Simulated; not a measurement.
Records of electronic-structure calculations.

```
! title: Phonon-limited resistivity of Rh-Ir-Rh stack of (111) layers
! method: DFT PBEsol, scalar-relativistic, plane waves, PAW; PAW set soft_1
! program: unnamed code
! settings of one run: cutoff 420 eV, 12×12×1 k-mesh, Methfessel-Paxton occupations, smearing width 0.2 eV, 24×24×1 scattering mesh, 3×3×1 q-mesh, PAW set soft 1
! cost: 10 runs, 49 min in all on 8 threads of Arm Neoverse V2, shared host (the runs of this entry)
! notes: Values taken over the cell’s volume include its vacuum. The program’s warnings: symmetry narrowed by fft grid. No spin–orbit coupling, which matters for Ir. The structure is a hand-built model. A finer rung stopped at an imaginary mode of its scattering step, so the stability of the lattice, and with it these numbers, is not settled. In the run quoted no mode is imaginary at the wavevectors of the 3×3×1 mesh; another run of the session found or stopped at an imaginary mode. Only scattering by harmonic phonons counts; impurities, grain boundaries and thermal expansion are left out. The structure was built by hand as an ordered model, and its stability against other phases was not tested.
! run: PBEsol, q 3×3×1, k 12×12×1, scattering 24×24×1
! coupling constant λ: 0.356
! log mean phonon energy ħω_log: 17.9 meV
! states at the Fermi level: 1.96 states/eV/spin/cell
! sheet resistance at 300 K: 87.2 Ω per square
! change between its two finest scattering meshes: λ 1 %
! time of that run: 3.9 min
! mean coupling λ at the supercell's wavevectors, PBEsol, k 12×12×1, width 0.298 eV: 0.390
CELL_PARAMETERS angstrom
2.65713 0.00000 0.00000
-1.32857 2.30114 0.00000
0.00000 0.00000 32.66810
ATOMIC_POSITIONS crystal
Rh 0.00000 0.00000 0.17038
Ir 0.33333 0.66667 0.23623
Rh 0.66667 0.33333 0.30207
```

[Logs are printed without paths, hosts, clocks, repeated set-up lines and the standing remarks that a program may print on its own settings, such as how far it seeks lower states.]

[Hosts, paths, dates, database ids (printed as entryN), source tags and the programs' standing remarks are cut or masked in the printed files.]
